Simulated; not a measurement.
```json
{"subject": "Relaxing H-capped C nanocrystal (octahedron) (34 atoms)", "lattice_ang": [[15.7174, 0.0, 0.0], [0.0, 15.7174, 0.0], [0.0, 0.0, 15.7174]], "atoms": [["C", 0.4148, 0.4148, 0.4148], ["C", 0.3586, 0.4713, 0.4713], ["C", 0.4149, 0.5277, 0.5277], ["C", 0.4713, 0.3586, 0.4713], ["C", 0.5277, 0.4149, 0.5277], ["C", 0.4713, 0.4713, 0.3586], ["C", 0.5277, 0.5277, 0.4149], ["C", 0.4723, 0.4723, 0.5851], ["C", 0.5287, 0.5287, 0.6414], ["C", 0.4723, 0.5851, 0.4723], ["C", 0.5287, 0.6414, 0.5287], ["C", 0.5851, 0.4723, 0.4723], ["C", 0.6414, 0.5287, 0.5287], ["C", 0.5853, 0.5853, 0.5853], ["H", 0.3743, 0.3743, 0.3743], ["H", 0.317, 0.4316, 0.5114], ["H", 0.317, 0.5114, 0.4316], ["H", 0.3745, 0.5683, 0.5683], ["H", 0.5114, 0.317, 0.4316], ["H", 0.4316, 0.317, 0.5114], ["H", 0.5683, 0.3745, 0.5683], ["H", 0.4316, 0.5114, 0.317], ["H", 0.5114, 0.4316, 0.317], ["H", 0.5683, 0.5683, 0.3745], ["H", 0.4317, 0.4317, 0.6255], ["H", 0.5684, 0.4886, 0.683], ["H", 0.4886, 0.5684, 0.683], ["H", 0.4317, 0.6255, 0.4317], ["H", 0.4886, 0.683, 0.5684], ["H", 0.5684, 0.683, 0.4886], ["H", 0.6255, 0.4317, 0.4317], ["H", 0.683, 0.4886, 0.5684], ["H", 0.683, 0.5684, 0.4886], ["H", 0.6257, 0.6257, 0.6257]], "method": "Kohn-Sham DFT, PBE+D3(BJ), PAW (set soft_2), plane waves", "program": "unnamed code", "settings_of_one_run": "cutoff 420 eV, 1×1×1 k-mesh, fixed occupations, threads 4, repeats 1×1×1", "cost": "5 runs, 33 s in all on 4 threads of Arm Neoverse V2, shared host (the runs of this entry)", "notes": "The program’s warnings: xc potential rough in thin density. Between filled and empty levels lie 5.35 eV (at Γ alone); a semilocal functional tends to put such gaps too low. The name gives the shape as built, which the classical minimisation can have changed.", "results": {"energy_change_in_the_relaxation": "-2.207 meV/atom", "r_m_s_displacement": "0.011 Å", "largest_displacement": "0.013 Å", "free_energy_per_atom": "-112.8364 eV/atom", "r_m_s_force_component": "0.01293 eV/Å", "spacing_of_highest_filled_and_lowest_empty_level": "5.354 eV", "wall_time_of_the_3_dft_runs": "33 s"}}
```

[Logs are printed without paths, hosts, clocks, repeated set-up lines and the standing remarks that a program may print on its own settings, such as how far it seeks lower states.]

[Hosts, paths, dates, database ids (printed as entryN), source tags and the programs' standing remarks are cut or masked in the printed files.]
